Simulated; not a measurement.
# AsP (honeycomb bilayer): the gap up the ladder of methods

What gap does each level of theory give for AsP (honeycomb bilayer), and in what time?

Calculated with an electronic-structure code; density functionals, hybrids and G0W0, plane waves, PAW.

### Step 1. Starting point

The cell holds 4 atoms: 2 P and 2 As. Cell: a = 3.429 Å, b = 3.429 Å, c = 34.600 Å, α = 90.0°, β = 90.0°, γ = 120.0°. Regions: layer 1 (PAs-hc), 2 atoms (1 P and 1 As); layer 2 (PAs-hc), 2 atoms (1 P and 1 As). Vacuum lies along c.

The structure was relaxed with PBE-D3(BJ). At the settings of the band run the largest force is still 0.11 eV/Å. The runs that relaxed it are not among those shown. The default PAW set here is soft_2. Its files were made with PBE. The Coulomb interaction is cut off across the vacuum.

### Step 2. PBE on the 6×6×1 mesh

Levels along a band path and on the mesh show where this functional puts the band edges.

This step: DFT, PBE, plane waves, PAW.

The input, input.yaml:

```yaml
crystal:
  lattice:
    - [3.4288969082, 0.0, 0.0]
    - [-1.7144484541, 2.9695118294, 0.0]
    - [0.0, 0.0, 34.6]
  atoms:
    - { symbol: P, position: [0.3333333333, 0.6666666667, 0.4559815714] }
    - { symbol: As, position: [0.6666666667, 0.3333333333, 0.417764162] }
    - { symbol: P, position: [0.3333333333, 0.6666666667, 0.582235838] }
    - { symbol: As, position: [0.6666666667, 0.3333333333, 0.5440271961] }
  periodic: [true, true, false]
kpoints:
  mp_grid: { grid: [6, 6, 1] }
  band_path:
    path:
      - [0, 0, 0]
      - [0.5, 0, 0]
      - [0.3333333333333, 0.3333333333333, 0]
      - [0, 0, 0]
    npoints: 10
hamiltonian:
  xc: pbe
scf:
  occupations: { method: fermi_dirac, width: 0.02 }
  n_extra_bands: 5
output:
  eigenvalues: true
  forces: true
  stress: true
  write_density: true
  write_potential: true
  elf: true
  volumetric_format: npy
```

Run with:

```
$ dft run input.yaml --threads 4 --pin off --max-ram 17510MiB --backend cpu --events-out ev --progress --plain --runs-dir out
```

Numbers of over 12 decimals in the logs are rounded to 6 here.

Log:

```text
scf.n_extra_bands = 5 over 20 filled bands (N_el = 40.0): the run solves 25 bands
Engine: dft, aarch64-unknown-linux-gnu
Pseudopotentials: kind: paw
Pseudopotential: P, paw, valence charge 5, recommended cutoff 420 eV (normal), P.paw
Pseudopotential: As, paw, valence charge 15, recommended cutoff 420 eV (normal), As.paw
Functional definition: PBE
  parameter kappa = 0.804
  parameter beta = 0.066725
  exchange = pbe_x(kappa = kappa, mu = beta*pi^2/3)
  correlation = pbe_c(beta = beta)
Crystal: 4 atoms, lattice volume = 352.302 Å³
Basis set: ecut = 420 eV, 6859 PW (Γ), exchange–correlation on 48×48×480 points (8 copies of the dense FFT grid, shifted against one another)
Bands: 25, of which v1, the nominal top of the filled ones, is band 20 counted from 1 (19 counted from 0)
Symmetry: 6 space group operations
Space group: P3m1 (ITA 156), of the structure as read, at distance tolerance 7.1e-5 Å
k-points: 7 of 36 (time reversal used)
Non-local potential: P, projectors of the file, l = 0: 2, l = 1: 2, l = 2: 2
Non-local potential: As, projectors of the file, l = 0: 2, l = 1: 2, l = 2: 3, l = 3: 1
PAW form: soft (Blöchl's): semilocal exchange-correlation on the pseudo side does not see the compensation charge
PAW one-centre angular grid: P, 110 points (default); XC on 64 Gauss nodes
PAW one-centre angular grid: As, 590 points (default); XC on 64 Gauss nodes
Initial density: superposition of atomic densities (neutral atoms: chi_scale 0, normalization atom), corrected by the library's trained network
Initial wavefunctions: pseudopotential atomic-orbital guess
Functional: x = pbe(κ = 0.804, μ = 0.219515), c = pbe(β = 0.066725)
SCF iter   1: F=—  HF=-11223.333936 eV  |F-HF|=—  |Δ(HF+E_count)|=         —  Δρ=1.31e-3  dr2=1.23e-1  ethr=1.77e-3  ⟨swp⟩=13.0  Hψ=1243  notcnv=0
preconditioner: auto → Resta (q_TF=auto, 1.899 Å⁻¹)  ε∞=2.0  [insulator: Δε(μ)=0.886 eV  Ē_g=8.830 eV  σ=0.020 eV  W_gap=1.00  n_scr=20 (ndim 8)  ℏωp=8.8 eV  f_vac=0.721  D(μ)=0.00/eV (n_scr^D=0)  ε∞_Penn≈2.0  vacuum switching on, ρ_ref=5.7e-3 e/Å³]
SCF iter   2: F=—  HF=-11223.344474 eV  |F-HF|=—  |Δ(HF+E_count)|=   1.05e-2  Δρ=2.51e-3  dr2=2.55e-1  ethr=3.07e-4  ⟨swp⟩=4.1  Hψ=369  notcnv=0  defer=5
SCF iter   3: F=—  HF=-11223.320545 eV  |F-HF|=—  |Δ(HF+E_count)|=   2.39e-2  Δρ=9.53e-4  dr2=1.44e-2  ethr=3.07e-4  ⟨swp⟩=3.3  Hψ=243  notcnv=0  defer=6
SCF iter   4: F=—  HF=-11223.319947 eV  |F-HF|=—  |Δ(HF+E_count)|=   5.99e-4  Δρ=2.92e-4  dr2=1.98e-3  ethr=3.60e-5  ⟨swp⟩=3.0  Hψ=333  notcnv=0  defer=5
SCF iter   5: F=—  HF=-11223.319875 eV  |F-HF|=—  |Δ(HF+E_count)|=   7.13e-5  Δρ=1.90e-4  dr2=3.68e-4  ethr=4.95e-6  ⟨swp⟩=2.3  Hψ=253  notcnv=0  defer=5
SCF iter   6: F=—  HF=-11223.319885 eV  |F-HF|=—  |Δ(HF+E_count)|=   9.65e-6  Δρ=8.54e-5  dr2=2.73e-5  ethr=9.19e-7  ⟨swp⟩=2.1  Hψ=221  notcnv=0  defer=5
SCF iter   7: F=—  HF=-11223.319889 eV  |F-HF|=—  |Δ(HF+E_count)|=   3.69e-6  Δρ=2.39e-5  dr2=3.34e-6  ethr=6.83e-8  ⟨swp⟩=2.7  Hψ=299  notcnv=0  defer=5
SCF iter   8: F=—  HF=-11223.319890 eV  |F-HF|=—  |Δ(HF+E_count)|=   1.58e-6  Δρ=4.25e-6  dr2=1.10e-7  ethr=8.36e-9  ⟨swp⟩=2.7  Hψ=261  notcnv=0  defer=5
SCF iter   9: F=-11223.319890 eV  HF=-11223.319890 eV  |F-HF|=1.01e-8  |Δ(HF+E_count)|=   7.42e-8  Δρ=1.45e-6  dr2=1.09e-8  ethr=2.50e-10  ⟨swp⟩=19.7  Hψ=1751  notcnv=0
SCF 1 converged in 9 iterations: F = -11223.319890 eV  dr2 = 1.09e-8
[...]
NSCF: frozen V_eff on 31 k-points
SCF converged after 9 iterations
Free energy (F): -11223.319890 eV
Harris-Foulkes:  -11223.319890 eV  (|F-HF|=1.01e-8)
Internal energy: -11223.319890 eV  (E = F + TS)
E sigma→0 (E₀):  -11223.319890 eV
Fermi energy:    -4.736040 eV
--- Per-component energies (eV) ---
  E_band       = -1034.994716
  E_kinetic    = 343.123054
  E_local      = -89479.220521  (includes V_loc(G=0)·N_el)
  E_nonlocal   = -1272.735076
  E_hartree    = 44600.685910
  E_xc         = -279.763723
  E_vxc        = -277.645842  (∫ρ·V_xc dr)
  E_paw        = -4808.365477  (= ΣΔE_a)
  E_vpaw       = 450.115006  (= ΣTr[D̂ρ^β])
  E_aug_tail   = 0.000023  (compensation charges beyond the density's cutoff)
  E_ewald      = 39672.955919
  E_smearing   = -0.000000  (= −TS)
  E_closure    = 0.000000  (closes the sum)
  Σ components = -11223.319890   (vs F -11223.319890, Δ=0.00e0)
--- Forces (eV/Å), atoms counted from 1 ---
  atom   1  P      0.00000000     0.00000000    -0.09193073
  atom   2  As     0.00000000     0.00000000    -0.06616764
  atom   3  P      0.00000000     0.00000000     0.05160455
  atom   4  As     0.00000000     0.00000000     0.10645930
  max |Σ_I F_I| component: 3.45e-5 eV/Å
--- 2D stress c σ (N/m, compression-positive) ---
        2.025516       0.000000       0.000000
        0.000000       2.025516       0.000000
        0.000000       0.000000       0.000000
  P = ½ c Tr σ = 2.0255 N/m
--- Band table (eV; the first three rows and the last of 7) ---
  k-point 0: bands = [... 16 lower, -5.9523, -5.5582, -5.5582, -5.2029, -3.0719, -2.4619, -2.1789, -2.1789, ... 1 higher]
  k-point 1: bands = [... 16 lower, -6.7025, -6.6836, -6.2866, -5.1499, -3.3337, -2.8352, -1.4564 (-1.4563°), -1.1346, ... 1 higher]
  k-point 2: bands = [... 16 lower, -7.6320, -7.2329, -6.5653, -6.1746, -4.3211, -3.4178, -2.0130, -1.1501, ... 1 higher]
  k-point 6: bands = [... 16 lower, -8.1706, -8.1479, -7.3116, -7.2155, -4.2897, -3.1713, -1.4712, -1.3114, ... 1 higher]
  ° read free of the cell's end (the report's vacuum.weakly_bound_levels)
```

Wall time 3.8 s (4 threads of Arm Neoverse V2, shared host); peak memory 0.62 GiB.

In the SCF lines HF is the Harris–Foulkes energy and dr2 the Hartree energy of the density residual, in eV; the loop may stop once dr2 is under the threshold and the program's other checks hold. Hψ counts applications of the Hamiltonian.

This step gave:

| Quantity | Value |
| --- | --- |
| filled bands | 20 |
| gap | 0.7667 eV |
| valence top at | k = (0.067, 0.067, 0.000) |
| conduction bottom at | k = (0.350, 0.000, 0.000) |
| least direct gap | 1.542 eV |
| cell height | 34.6 Å |
| thickness between outer atoms | 5.691 Å |
| ionisation potential (top face) | 5.534 eV |
| electron affinity (top face) | 4.767 eV |

Over mesh and path the gap is 0.767 eV, from k = (0.067, 0.067, 0.000) to k = (0.350, 0.000, 0.000). The least direct gap found is 1.542 eV, at k = (0.250, 0.000, 0.000). On the 6×6×1 mesh alone the same run gives 0.829 eV, so that mesh misses an edge of PBE: 0.829 − 0.767 = +0.062 eV.

### Step 3. PBE+SOC on the 6×6×1 mesh

This run has two-component orbitals with spin-orbit coupling.

This step: DFT, PBE with spin-orbit coupling, plane waves, PAW.

input.yaml, the sections that differ from step 2:

```yaml
kpoints:
  mp_grid: { grid: [6, 6, 1] }
  band_path:
    path:
      - [0.0, 0.0, 0.0]
      - [0.5, 0.0, 0.0]
      - [0.3333333333, 0.3333333333, 0.0]
      - [0.0666666667, 0.0666666667, 0.0]
      - [0.35, 0.0, 0.0]
      - [0.25, 0.0, 0.0]
    npoints: 1
scf:
  occupations: { method: fermi_dirac, width: 0.02 }
  n_extra_bands: 10
magnetization:
  noncollinear: true
  spin_orbit: true
# crystal, hamiltonian, output: as in step 2
```

Log:

```text
[...]
non-collinear run that drives no moment, with spin-orbit: no starting moment large enough to seed its density (crystal.atoms[].spin), no starting occupations that ask for one, no magnetisation constraint and no magnetic field, so the semilocal B_xc is pinned to zero
Crystal: 4 atoms, lattice volume = 352.302 Å³
Basis set: ecut = 420 eV, 6859 PW (Γ), exchange–correlation on 48×48×480 points (8 copies of the dense FFT grid, shifted against one another)
Bands: 50, of which v1, the nominal top of the filled ones, is band 40 counted from 1 (39 counted from 0)
Symmetry: 6 space group operations + 6 with time reversal
[...]
k-points: 7 of 36 (time reversal used)
Projection manifold: j_resolved (fully-relativistic pseudo-atomic orbitals)
[...]
atom   1  P      0.00000000     0.00000000    -0.09165388
  atom   2  As     0.00000000     0.00000000    -0.06626767
  atom   3  P      0.00000000     0.00000000     0.05177453
  atom   4  As     0.00000000     0.00000000     0.10617331
  max |Σ_I F_I| component: 2.63e-5 eV/Å
--- 2D stress c σ (N/m, compression-positive) ---
        2.030406       0.000000       0.000000
        0.000000       2.030406       0.000000
        0.000000       0.000000       0.000000
  P = ½ c Tr σ = 2.0304 N/m
--- Band table (eV; the first three rows and the last of 7) ---
  k-point 0: bands = [... 36 lower, -5.4891, -5.4891, -5.1899, -5.1899, -3.0745, -3.0745, -2.4715, -2.4715, ... 6 higher]
  k-point 1: bands = [... 36 lower, -6.2890, -6.2874, -5.1626, -5.1340, -3.3450, -3.3233, -2.8535, -2.8213, ... 6 higher]
  k-point 2: bands = [... 36 lower, -6.5870, -6.5380, -6.1941, -6.1522, -4.3387, -4.3016, -3.4405, -3.3963, ... 6 higher]
  k-point 6: bands = [... 36 lower, -7.3420, -7.3046, -7.2240, -7.1865, -4.3149, -4.2631, -3.2029, -3.1409, ... 6 higher]
  ° read free of the cell's end (the report's vacuum.weakly_bound_levels)
[key lines of the parts left out:]
SCF converged after 10 iterations
Magnetization: |M| = 0.0000 μB,  M = (+0.0000, +0.0000, +0.0000) μB
Free energy (F): -11223.579841 eV
Fermi energy:    -4.736405 eV
```

It took 15 s on 4 threads; peak memory 1.6 GiB.

This step gave:

```yaml
gap: 0.7405 eV
valence_top_at: k = (0.067, 0.067, 0.000)
conduction_bottom_at: k = (0.350, 0.000, 0.000)
least_direct_gap: 1.506 eV
cell_height: 34.6 Å
thickness_between_outer_atoms: 5.691 Å
ionisation_potential_top_face: 5.524 eV
electron_affinity_top_face: 4.784 eV
```

Over mesh and listed points the gap is 0.740 eV, from k = (0.067, 0.067, 0.000) to k = (0.350, 0.000, 0.000). The least direct gap found is 1.506 eV, at k = (0.250, 0.000, 0.000). On the 6×6×1 mesh alone the same run gives 0.795 eV, so that mesh misses an edge of PBE+SOC: 0.795 − 0.740 = +0.055 eV. PBE+SOC against PBE: 0.740 − 0.767 = −0.027 eV, with the same mesh, set of files (read in its fully relativistic form for the spin-orbit run) and cutoff, and both edges at the same k points. The spin-orbit run sees mesh and listed points alone, so its gap is an upper bound: the coupling can move an edge off these points, the more so as this crystal has no centre of inversion, and the change over the zone, its sign included where it is small, is not known.

### Step 4. HSE06 on the 6×6×1 mesh

HSE06 mixes in a quarter of exact exchange at short range.

This step: DFT, HSE06, plane waves, PAW.

input.yaml, as its differences from that of step 3:

```diff
@@ -23,16 +23,7 @@
 hamiltonian:
-  xc: pbe
+  xc: hse06
 scf:
-  occupations: { method: fermi_dirac, width: 0.02 }
-  n_extra_bands: 10
-magnetization:
-  noncollinear: true
-  spin_orbit: true
+  occupations: { method: fixed }
+  n_extra_bands: 5
 output:
   eigenvalues: true
-  forces: true
-  stress: true
-  write_density: true
-  write_potential: true
-  elf: true
-  volumetric_format: npy
```

Log:

```text
[...]
davidson cushion auto → on  (no smearing: the cushion is to keep the highest requested band from converging to the state above it; pin scf.eigensolver.cushion to override)
Crystal: 4 atoms, lattice volume = 352.302 Å³
Basis set: ecut = 420 eV, 6859 PW (Γ)
Bands: 25, of which v1, the nominal top of the filled ones, is band 20 counted from 1 (19 counted from 0)
Symmetry: 6 space group operations
[...]
k-points: 7 of 36 (time reversal used)
[...]
k-point 0: bands = [... 16 lower, -6.4340, -6.0181, -6.0181, -5.6098, -2.6583, -2.0385, -1.7905, -1.7905, ... 1 higher]
  k-point 1: bands = [... 16 lower, -7.2985, -7.2266, -6.8072, -5.5808, -3.0453, -2.5226, -0.9932, -0.7418, ... 1 higher]
  k-point 2: bands = [... 16 lower, -8.2786, -7.8565, -7.1244, -6.6947, -4.1352, -3.1865, -1.6807, -0.7849, ... 1 higher]
  k-point 6: bands = [... 16 lower, -8.9037, -8.8826, -7.9411, -7.8932, -4.1403, -2.9127, -1.0934, -0.8895, ... 1 higher]
  the weakly bound empty levels are not read free of the cell's end (exact_exchange)
[key lines of the parts left out:]
Free energy (F): -11226.429749 eV
Fermi energy:    -5.580780 eV
```

It took 94 s on 4 threads; peak memory 4.7 GiB; 6 min of CPU time.

This step gave:

```
gap                             : 1.369 eV
valence top at                  : k = (0.067, 0.067, 0.000)
conduction bottom at            : k = (0.350, 0.000, 0.000)
least direct gap                : 2.219 eV
ionisation potential (top face) : 5.960 eV
electron affinity (top face)    : 4.591 eV
exact-exchange fraction         : 0.25
```

Over mesh and listed points the gap is 1.369 eV, from k = (0.067, 0.067, 0.000) to k = (0.350, 0.000, 0.000). The least direct gap found is 2.219 eV, at k = (0.250, 0.000, 0.000). On the 6×6×1 mesh alone the same run gives 1.440 eV, so that mesh misses an edge of HSE06: 1.440 − 1.369 = +0.071 eV. HSE06 against PBE: 1.369 − 0.767 = +0.602 eV, with the same mesh, files and cutoff, and both edges at the same k points.

### Step 5. G0W0@PBE, 6×6×1 mesh, 519 empty bands, screening to 75 eV

G0W0 replaces the xc potential by a self-energy built once from the orbitals of the start. Levels are corrected in the window of bands that the input names, at points of the mesh.

This step: G0W0 on PBE, plane waves, PAW.

The input, input.yaml:

```yaml
crystal:
  lattice:
    - [3.4288969082, 0.0, 0.0]
    - [-1.7144484541, 2.9695118294, 0.0]
    - [0.0, 0.0, 34.6]
  atoms:
    - { symbol: P, position: [0.3333333333, 0.6666666667, 0.4559815714] }
    - { symbol: As, position: [0.6666666667, 0.3333333333, 0.417764162] }
    - { symbol: P, position: [0.3333333333, 0.6666666667, 0.582235838] }
    - { symbol: As, position: [0.6666666667, 0.3333333333, 0.5440271961] }
  periodic: [true, true, false]
kpoints:
  mp_grid: { grid: [6, 6, 1] }
hamiltonian:
  xc: pbe
scf:
  occupations: { method: fixed }
  convergence: { dr2_threshold: 1.0e-10 }
gw:
  n_empty_bands: 519
  ecut_chi: 75.0
  qp_bands: [v2, c2]
  qp_kpoints: band_edges
  screening: { model: contour_deformation }
```

Log:

```text
[...]
Crystal: 4 atoms, lattice volume = 352.302 Å³
Basis set: ecut = 420 eV, 6859 PW (Γ)
Bands: 24, of which v1, the nominal top of the filled ones, is band 20 counted from 1 (19 counted from 0)
Symmetry: 6 space group operations
[...]
k-points: 7 of 36 (time reversal used)
[...]
1    22     -2.8352    -8.9340    -3.7985   -13.2159  0.7395    -2.3474    -2.3517  root
[...]
6    19     -7.3116   -16.1485     1.8863   -13.7835  0.7250    -7.7979    -7.7903  root
     6    20     -7.2156   -16.0732     2.0836   -13.5180  0.6882    -7.6835    -7.6871  root
     6    21     -4.2897    -7.2974    -3.2723   -10.8549  0.7526    -4.0031    -4.0046  root
     6    22     -3.1714    -7.5898    -3.6716   -11.6340  0.7363    -2.7942    -2.7988  root
[key lines of the parts left out:]
SCF converged after 11 iterations
Free energy (F): -11223.319908 eV
Fermi energy:    -5.149876 eV
```

It took 5.5 min on 4 threads; peak memory 5.6 GiB.

This step gave:

```
bands summed                                    : 539
plane waves in the screening matrix             : 559
G0W0 gap over the corrected points              : 1.604 eV
k of the valence top                            : 0, 0.1667, 0
k of the conduction bottom                      : 0.3333, 0.3333, 0
starting gap on the mesh                        : 0.8288 eV
Z at the valence top                            : 0.7342
Z at the conduction bottom                      : 0.7526
least direct G0W0 gap over the corrected points : 2.683 eV
```

Over 6 of 7 irreducible mesh points the G0W0 gap is 1.604 eV, from k = (0.000, 0.167, 0.000) to k = (0.333, 0.333, 0.000). The PBE gap of this run on the mesh is 0.829 eV. Other states bound it: the two that bound the G0W0 gap lie 0.860 eV apart in PBE, so state for state the correction is 1.604 − 0.860 = +0.744 eV, while gap against gap it is 1.604 − 0.829 = +0.775 eV.

### Step 6. The ladder

Each gap is the least one over the points named; times are wall times on shared hosts, not benchmarks. A G0W0 time includes the run's own self-consistent start. Runs with listed points see these and the mesh alone, so an edge that moves elsewhere is missed. Rows marked * are further runs, not shown as steps, whose inputs differ from the G0W0 step on the same start in the columns given; solver thresholds can differ too.

```csv
level,mesh,"files, cutoff","bands summed, screening",points,gap (eV),valence top,conduction bottom,least direct gap (eV),time
PBE,6×6×1,"soft_2 PAW, 420 eV",-,mesh and path,0.767,"(0.067, 0.067, 0.000)","(0.350, 0.000, 0.000)",1.542,3.8 s
PBE+SOC,6×6×1,"soft_2 PAW, 420 eV",-,mesh and listed points,0.740,"(0.067, 0.067, 0.000)","(0.350, 0.000, 0.000)",1.506,15 s
HSE06,6×6×1,"soft_2 PAW, 420 eV",-,mesh and listed points,1.369,"(0.067, 0.067, 0.000)","(0.350, 0.000, 0.000)",2.219,94 s
G0W0@PBE*,6×6×1,"soft_2 PAW, 420 eV","230, 41 eV",6 of 7 irreducible mesh points,1.459,"(0.000, 0.167, 0.000)","(0.333, 0.333, 0.000)",2.595,57 s
G0W0@PBE,6×6×1,"soft_2 PAW, 420 eV","539, 75 eV",6 of 7 irreducible mesh points,1.604,"(0.000, 0.167, 0.000)","(0.333, 0.333, 0.000)",2.683,5.5 min
```

### Step 7. Summary of results

* PBE, over mesh and path: 0.767 eV
* PBE+SOC, over mesh and listed points: 0.740 eV
* HSE06, over mesh and listed points: 1.369 eV
* G0W0@PBE (539 bands, 6×6×1), over 6 of 7 irreducible mesh points: 1.604 eV
* known limits: finite bands, screening cutoff and k mesh; no spin-orbit coupling in G0W0

**Reading.** The rows run from 0.740 eV (PBE+SOC) to 1.604 eV (G0W0@PBE (539 bands, 6×6×1)). They differ in bands and screening cutoff of G0W0 and the points over which the gap was sought as well as in level, so only pairs that share these are like for like. PBE+SOC against PBE: 0.740 − 0.767 = −0.027 eV, with the same mesh, set of files (read in its fully relativistic form for the spin-orbit run) and cutoff, and both edges at the same k points. The spin-orbit run sees mesh and listed points alone, so its gap is an upper bound: the coupling can move an edge off these points, the more so as this crystal has no centre of inversion, and the change over the zone, its sign included where it is small, is not known. HSE06 against PBE: 1.369 − 0.767 = +0.602 eV, with the same mesh, files and cutoff, and both edges at the same k points. G0W0@PBE (539 bands, 6×6×1) moves the gap of its own start on the mesh by 1.604 − 0.829 = +0.775 eV, with other states at the edges (they lie 0.860 eV apart at the start). Over mesh and path, PBE puts the valence top at k = (0.067, 0.067, 0.000) and conduction bottom at k = (0.350, 0.000, 0.000), where no G0W0 correction was computed. The G0W0 gap over the whole zone is therefore not known from this run; at its settings it can only be equal to or under the 1.604 eV found, and no correction is carried over from another point. For the start itself the gap is 0.767 eV over mesh and path and 0.829 eV on the mesh of the G0W0 run. What spin-orbit coupling does to the G0W0 levels was not computed, so no sum with the G0W0 gap is formed. For G0W0@PBE: from 230 bands and 41 eV to 539 bands and 75 eV the gap moves by 1.604 − 1.459 = +0.145 eV; bands and screening cutoff rise together, so their parts are not told apart. Two runs can't test a law of convergence, so the limit is not known. The G0W0 runs are scalar-relativistic. No pair of G0W0 runs that differ in the mesh alone is shown (6×6×1 is a supercell whose nearest images lie 21 Å apart), so the error from the mesh is not known here. G0W0 is shown with one set of atomic data (soft_2 PAW), so the error from the files is not known here.

[Paths, hosts, dates, memory and timing lines, banners, echoed tables and standing remarks are left out of the program output.]

[Logs are printed without paths, hosts, clocks, repeated set-up lines and the standing remarks that a program may print on its own settings, such as how far it seeks lower states.]

[Runs of the session that timed out or met a known fault of the program may be left out.]

[Cells called generated may have been cut or substituted from an entry of the Crystallography Open Database or the Materials Project.]

[Hosts, paths, dates, database ids (printed as entryN), source tags and the programs' standing remarks are cut or masked in the printed files.]
